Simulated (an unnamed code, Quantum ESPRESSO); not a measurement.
# 1T-SrI2, 1 layer: biaxial strain by an ASE script, part 2 of 2

Wanted: deformation of the bands of 1T-SrI2, 1 layer, driven from Python.

Quantum ESPRESSO 7.5; plane-wave DFT, PBE, GBRV ultrasoft pseudopotentials; geometry by the unnamed code with PAW datasets.

So far: Starting point; Geometry from the unnamed code.

**3. Running the series**

Under ESM bc1 levels count from the vacuum, or from the mean of the two vacuum levels where the sheet has a dipole, so band edges at unlike strains can be compared.

Level of this step: plane-wave DFT, PBE, GBRV ultrasoft pseudopotentials (Quantum ESPRESSO 7.5).

Input file run.py:

```python
import json
import numpy as np
from ase import Atoms
from ase.calculators.espresso import Espresso, EspressoProfile

profile = EspressoProfile(command='mpirun -n 4 pw.x -nk 4', pseudo_dir='../pseudo')
pseudopotentials = {'I': 'i_pbe_v1.uspp.F.UPF', 'Sr': 'sr_pbe_v1.uspp.F.UPF'}
system = {'ecutwfc': 40, 'ecutrho': 200, 'occupations': 'smearing', 'smearing': 'fd', 'degauss': 0.002}


def calculator(name, kpts, **extra):
    data = dict(control=dict(tprnfor=True, verbosity='high', disk_io='none'),
                system=system | extra,
                electrons=dict(conv_thr=1e-09, mixing_beta=0.4, mixing_mode='plain',
                               electron_maxstep=100))
    return Espresso(profile=profile, directory=name, pseudopotentials=pseudopotentials, kpts=kpts, input_data=data)


def centre(atoms):
    z = atoms.positions[:, 2]
    atoms.positions[:, 2] -= (z.max() + z.min()) / 2  # ESM wants the slab about z = 0
    return atoms

sheet = Atoms(
    ['I', 'Sr', 'I'],
    scaled_positions=[
        [0.6666666667, 0.3333333333, 0.4054064452],
        [0.0000000000, 0.0000000000, 0.5000000349],
        [0.3333333333, 0.6666666667, 0.5945935199]],
    cell=[
        [4.833375517934, 0.000000000000, 0.000000000000],
        [-2.416687758967, 4.185825984560, 0.000000000000],
        [0.000000000000, 0.000000000000, 18.912362211700]],
    pbc=True)

rows = []
for strain in [-0.03, -0.015, 0.0, 0.015, 0.03]:
    atoms = sheet.copy()
    atoms.set_cell(sheet.cell.array * [[1 + strain], [1 + strain], [1]], scale_atoms=True)
    atoms = centre(atoms)
    atoms.calc = calculator(f's{strain:+.3f}', (12, 12, 1), assume_isolated='esm', esm_bc='bc1', nbnd=16)
    energy = atoms.get_potential_energy()
    levels = np.array([atoms.calc.get_eigenvalues(kpt=i) for i in range(len(atoms.calc.get_ibz_k_points()))])
    top, bottom = levels[:, 11].max(), levels[:, 12].min()
    direct = (levels[:, 12] - levels[:, 11]).min()
    rows.append([strain, energy, top, bottom, direct])
    print(f'strain {strain:+.3f}: E = {energy:.5f} eV, valence top {top:.3f}, conduction bottom {bottom:.3f}, '
          f'gap {bottom - top:.3f}, least direct gap {direct:.3f} eV')

x, energy, top, bottom, direct = np.array(rows).T
area = np.linalg.norm(np.cross(*sheet.cell[:2]))
stiffness = np.polyfit(x, energy, 2)[0] / area * 16.0218  # C11 + C12, heights clamped
print(f'valence and conduction edges move by {np.polyfit(x, top, 1)[0]:.2f} and {np.polyfit(x, bottom, 1)[0]:.2f} eV per unit biaxial strain')
print(f'C11 + C12 with clamped heights: {stiffness:.1f} N/m')
json.dump(dict(rows=rows, stiffness=stiffness), open('result.json', 'w'))
```

On the command line:

```bash
$ OMP_NUM_THREADS=1 python run.py
```

Log:

```text
strain -0.030: E = -2745.97478 eV, valence top -6.835, conduction bottom -2.616, gap 4.219, least direct gap 4.620 eV
strain -0.015: E = -2746.00466 eV, valence top -6.872, conduction bottom -2.583, gap 4.289, least direct gap 4.604 eV
strain +0.000: E = -2746.01435 eV, valence top -6.902, conduction bottom -2.555, gap 4.347, least direct gap 4.531 eV
strain +0.015: E = -2746.00586 eV, valence top -6.904, conduction bottom -2.533, gap 4.372, least direct gap 4.457 eV
strain +0.030: E = -2745.98118 eV, valence top -6.891, conduction bottom -2.564, gap 4.328, least direct gap 4.382 eV
valence and conduction edges move by -0.97 and 1.03 eV per unit biaxial strain
C11 + C12 with clamped heights: 32.0 N/m
```

Hardware: 4 MPI ranks of Arm Neoverse V2, shared host.

The input that ASE wrote for the first run, and its log:

```
&CONTROL
   verbosity        = 'high'
   tprnfor          = .true.
   disk_io          = 'none'
   pseudo_dir       = '../pseudo'
/
&SYSTEM
   nbnd             = 16
   ecutwfc          = 40
   ecutrho          = 200
   occupations      = 'smearing'
   degauss          = 0.002
   smearing         = 'fd'
   assume_isolated  = 'esm'
   esm_bc           = 'bc1'
   ntyp             = 2
   nat              = 3
   ibrav            = 0
/
&ELECTRONS
   electron_maxstep = 100
   conv_thr         = 1e-09
   mixing_mode      = 'plain'
   mixing_beta      = 0.4
/
&IONS
/
&CELL
/
&FCP
/
&RISM
/
ATOMIC_SPECIES
I 126.90447 i_pbe_v1.uspp.F.UPF
Sr 87.62 sr_pbe_v1.uspp.F.UPF

K_POINTS automatic
12 12 1  0 0 0

CELL_PARAMETERS angstrom
4.68837425239598 0.00000000000000 0.00000000000000
-2.34418712619799 4.06025120502320 0.00000000000000
0.00000000000000 0.00000000000000 18.91236221170000

ATOMIC_POSITIONS angstrom
I 2.3441871264 1.3534170682 -1.7889872412  
Sr 0.0000000000 0.0000000000 0.0000009901  
I -0.0000000002 2.7068341368 1.7889872412
```

```text
Program PWSCF v.7.5 starts
[citation notice left out]

     Parallel version (MPI & OpenMP), running on       4 processor cores
     Number of MPI processes:                 4
     Threads/MPI process:                     1

     MPI processes distributed on     1 nodes
[... 1 line left out ...]

Warning: card &CELL ignored
Warning: card &FCP ignored
Warning: card &RISM ignored

     Current dimensions of program PWSCF are:
     Max number of different atomic species (ntypx) = 10
     Max number of k-points (npk) =  40000
     Max angular momentum in pseudopotentials (lmaxx) =  4
     Message from routine setup:
     using ibrav=0 with symmetry is DISCOURAGED, use correct ibrav instead

     K-points division:     npool     =       4
     Subspace diagonalization in iterative solution of the eigenvalue problem:
     a serial algorithm will be used

     G-vector sticks info
     --------------------
     sticks:   dense  smooth     PW     G-vecs:    dense   smooth      PW
     Sum        1069     859    253               115949    82997   12965

     Using Slab Decomposition

     bravais-lattice index     =            0
     lattice parameter (alat)  =       8.8597  a.u.
     unit-cell volume          =    2429.5036 (a.u.)^3
     number of atoms/cell      =            3
     number of atomic types    =            2
     number of electrons       =        24.00
     number of Kohn-Sham states=           16
     kinetic-energy cutoff     =      40.0000  Ry
     charge density cutoff     =     200.0000  Ry
     scf convergence threshold =      1.0E-09
     mixing beta               =       0.4000
     number of iterations used =            8  plain     mixing
     Exchange-correlation= SLA  PW   PBE  PBE
                           (   1   4   3   4   0   0   0)

     Effective Screening Medium Method
     =================================
     Boundary Conditions: Vacuum-Slab-Vacuum
     total charge in unit cell        =   0.0000
     grid points for fit at edges     =        4

[... 10 lines left out ...]
     PseudoPot. # 1 for I  read from file:
     ../pseudo/i_pbe_v1.uspp.F.UPF
     Pseudo is Ultrasoft + core correction, Zval =  7.0
     Generated by new atomic code, or converted to UPF format
     Using radial grid of  893 points,  6 beta functions with:
                l(1) =   0
                l(2) =   0
                l(3) =   1
                l(4) =   1
                l(5) =   2
                l(6) =   2
     Q(r) pseudized with  8 coefficients,  rinner =    1.500   1.500   1.500
                                                       1.500   1.500

     PseudoPot. # 2 for Sr read from file:
     ../pseudo/sr_pbe_v1.uspp.F.UPF
     Pseudo is Ultrasoft + core correction, Zval = 10.0
     Generated by new atomic code, or converted to UPF format
     Using radial grid of  883 points,  6 beta functions with:
                l(1) =   0
                l(2) =   0
[... 693 lines left out ...]

     End of self-consistent calculation

          k = 0.0000 0.0000 0.0000 ( 10337 PWs)   bands (ev):

   -40.4386 -22.5388 -22.4453 -22.4453 -17.6824 -17.3418  -8.4424  -7.5245
    -7.5245  -7.0565  -6.8345  -6.8345  -2.1586  -1.6721  -1.6721  -1.3539

     occupation numbers
     1.0000   1.0000   1.0000   1.0000   1.0000   1.0000   1.0000   1.0000
     1.0000   1.0000   1.0000   1.0000   0.0000   0.0000   0.0000   0.0000

[... 108 lines left out ...]

     the Fermi energy is    -4.7373 ev

!    total energy              =    -201.82544157 Ry
     estimated scf accuracy    <          4.6E-10 Ry
     smearing contrib. (-TS)   =       0.00000000 Ry
     internal energy E=F+TS    =    -201.82544157 Ry

     The total energy is F=E-TS. E is the sum of the following terms:
     one-electron contribution =     324.49787144 Ry
     hartree contribution      =    -162.85927705 Ry
     xc contribution           =    -115.17328035 Ry
     ewald contribution        =    -248.29075561 Ry

     convergence has been achieved in  34 iterations

     negative rho (up, down):  6.478E-02 0.000E+00

     Forces acting on atoms (cartesian axes, Ry/au):

     atom    1 type  1   force =     0.00000000    0.00000000   -0.00966479
     atom    2 type  2   force =    -0.00000000   -0.00000000    0.00000000
     atom    3 type  1   force =     0.00000000    0.00000000    0.00966479
     The non-local contrib.  to forces
     atom    1 type  1   force =    -0.00000000   -0.00000000    0.07585318
     atom    2 type  2   force =     0.00000000   -0.00000000    0.00000000
     atom    3 type  1   force =     0.00000000    0.00000000   -0.07585318
     The ionic contribution  to forces
     atom    1 type  1   force =    -0.00000000    0.00000000  -19.91626849
     atom    2 type  2   force =     0.00000000   -0.00000000    0.00000522
     atom    3 type  1   force =     0.00000000   -0.00000000   19.91626326
     The local contribution  to forces
     atom    1 type  1   force =    -0.00000000    0.00000000   19.84143416
     atom    2 type  2   force =     0.00000000    0.00000000   -0.00006389
     atom    3 type  1   force =     0.00000000   -0.00000000  -19.84143379
     The core correction contribution to forces
     atom    1 type  1   force =     0.00000000   -0.00000000   -0.01065257
     atom    2 type  2   force =    -0.00000000   -0.00000000    0.00000396
     atom    3 type  1   force =    -0.00000000    0.00000000    0.01065257
     The Hubbard contrib.    to forces
     atom    1 type  1   force =     0.00000000    0.00000000    0.00000000
     atom    2 type  2   force =     0.00000000    0.00000000    0.00000000
     atom    3 type  1   force =     0.00000000    0.00000000    0.00000000
     The SCF correction term to forces
     atom    1 type  1   force =     0.00000000    0.00000000   -0.00003350
     atom    2 type  2   force =    -0.00000000   -0.00000000   -0.00000000
     atom    3 type  1   force =    -0.00000000   -0.00000000    0.00003350

     Total force =     0.013668     Total SCF correction =     0.000047
     Message from routine punch:
     Nothing written, as per user request (disk_io='none')

[... 1 line left out ...]

[... 1 line left out ...]

[... 1 line left out ...]

[... 3 lines left out ...]

[... 1 line left out ...]

[... 2 lines left out ...]

[... 1 line left out ...]

[... 1 line left out ...]

=------------------------------------------------------------------------------=
   JOB DONE.
=------------------------------------------------------------------------------=
```

This step gave:

```
biaxial stiffness : 32.00 N/m
```

Table of band edge from the vacuum level by biaxial strain:

```tsv
biaxial strain (%)	valence top (eV)	conduction bottom (eV)
-3.00	-6.83	-2.62
-1.50	-6.87	-2.58
0.00	-6.90	-2.56
1.50	-6.90	-2.53
3.00	-6.89	-2.56
```

Gap against biaxial strain:

```tsv
biaxial strain (%)	on the mesh (eV)	least direct (eV)
-3.00	4.22	4.62
-1.50	4.29	4.60
0.00	4.35	4.53
1.50	4.37	4.46
3.00	4.33	4.38
```

Table of energy over the lowest by biaxial strain:

```tsv
biaxial strain (%)	energy over the lowest (meV)
-3.00	39.6
-1.50	9.69
0.00	0
1.50	8.49
3.00	33.2
```

**4. The script: vdW-DF-cx, GBRV ultrasoft**

Level of this step: plane-wave DFT, vdW-DF-cx, GBRV ultrasoft pseudopotentials made under PBE (Quantum ESPRESSO 7.5). input_dft overrides the functional of the files.

run.py, as its differences from the input of step 3:

```diff
@@ -7,3 +7,3 @@
 pseudopotentials = {'I': 'i_pbe_v1.uspp.F.UPF', 'Sr': 'sr_pbe_v1.uspp.F.UPF'}
-system = {'ecutwfc': 40, 'ecutrho': 200, 'occupations': 'smearing', 'smearing': 'fd', 'degauss': 0.002}
+system = {'ecutwfc': 40, 'ecutrho': 200, 'input_dft': 'vdw-df-cx', 'occupations': 'smearing', 'smearing': 'fd', 'degauss': 0.002}
```

On the command line:

```bash
$ OMP_NUM_THREADS=1 python run.py
```

Log:

```text
strain -0.030: E = -2736.80734 eV, valence top -6.923, conduction bottom -2.663, gap 4.261, least direct gap 4.648 eV
strain -0.015: E = -2736.81208 eV, valence top -6.958, conduction bottom -2.621, gap 4.337, least direct gap 4.594 eV
strain +0.000: E = -2736.79813 eV, valence top -6.987, conduction bottom -2.585, gap 4.402, least direct gap 4.535 eV
strain +0.015: E = -2736.76740 eV, valence top -6.985, conduction bottom -2.553, gap 4.432, least direct gap 4.477 eV
strain +0.030: E = -2736.72204 eV, valence top -6.971, conduction bottom -2.613, gap 4.358, least direct gap 4.414 eV
valence and conduction edges move by -0.81 and 1.12 eV per unit biaxial strain
C11 + C12 with clamped heights: 29.4 N/m
```

Numbers from this step:

| Property | Result |
| --- | --- |
| biaxial stiffness | 29.41 N/m |

Band edge from the vacuum level against biaxial strain:

```tsv
biaxial strain (%)	valence top (eV)	conduction bottom (eV)
-3.00	-6.92	-2.66
-1.50	-6.96	-2.62
0.00	-6.99	-2.58
1.50	-6.99	-2.55
3.00	-6.97	-2.61
```

The gap by biaxial strain:

```tsv
biaxial strain (%)	on the mesh (eV)	least direct (eV)
-3.00	4.26	4.65
-1.50	4.34	4.59
0.00	4.40	4.54
1.50	4.43	4.48
3.00	4.36	4.41
```

Energy over the lowest against biaxial strain:

```tsv
biaxial strain (%)	energy over the lowest (meV)
-3.00	4.74
-1.50	0
0.00	13.9
1.50	44.7
3.00	90.0
```

**5. The arithmetic**

Under equal strain ε in the plane, E = A (C11 + C12) ε². From the points at ±1.5 %: d²E/dε² = (9.69 + 8.49 − 2 × 0.00) meV / 0.015² = 81 eV, and 81/(2 × 20.232 Å²) × 16.02 = 32 N/m.

**6. What came out**

| Property | Result |
| --- | --- |
| C11 + C12, heights clamped, PBE, GBRV ultrasoft | 32 N/m |
| gap on the mesh at zero strain, PBE, GBRV ultrasoft | 4.35 eV |
| valence top below the vacuum at zero strain, PBE, GBRV ultrasoft | 6.90 eV |
| shift of the valence top per unit biaxial strain, PBE, GBRV ultrasoft | -1.0 eV |
| C11 + C12, heights clamped, vdW-DF-cx, GBRV ultrasoft (made under PBE) | 29 N/m |
| gap on the mesh at zero strain, vdW-DF-cx, GBRV ultrasoft (made under PBE) | 4.40 eV |
| valence top below the vacuum at zero strain, vdW-DF-cx, GBRV ultrasoft (made under PBE) | 6.99 eV |
| shift of the valence top per unit biaxial strain, vdW-DF-cx, GBRV ultrasoft (made under PBE) | -0.8 eV |

**Reading.** The sheet's biaxial stiffness comes to 32 N/m and its gap at zero strain to 4.35 eV (PBE, GBRV ultrasoft). From −3 % to +3 % the gap on the mesh goes from 4.22 to 4.33 eV, through a peak of 4.37 eV; it is indirect at every strain. The conduction bottom bends along the series, so the script's straight-line slope describes it poorly. Heights are clamped under strain, which makes a sheet with several atomic planes too stiff. Zero strain is the PBE cell; under vdW-DF-cx the energy is lowest near -1.9 %, so its stiffness is taken away from its own minimum. In a sheet with a wide gap the lowest empty state can be a nearly free one in the vacuum, which hardly feels the strain. Semilocal gaps are too small. Spin-orbit coupling is left out; depending on the atoms that carry the levels of interest, it can split and shift them by tens to hundreds of meV.

[Logs are printed without paths, hosts, clocks, repeated set-up lines and the standing remarks that a program may print on its own settings, such as how far it seeks lower states.]

[Hosts, paths, dates, database ids (printed as entryN), source tags and the programs' standing remarks are cut or masked in the printed files.]

[Maps of the electrostatic potential energy from the unnamed code leave out the sawtooth potential of an applied field or a dipole correction, so their vacuum need not be flat; planar profiles and work functions include it.]
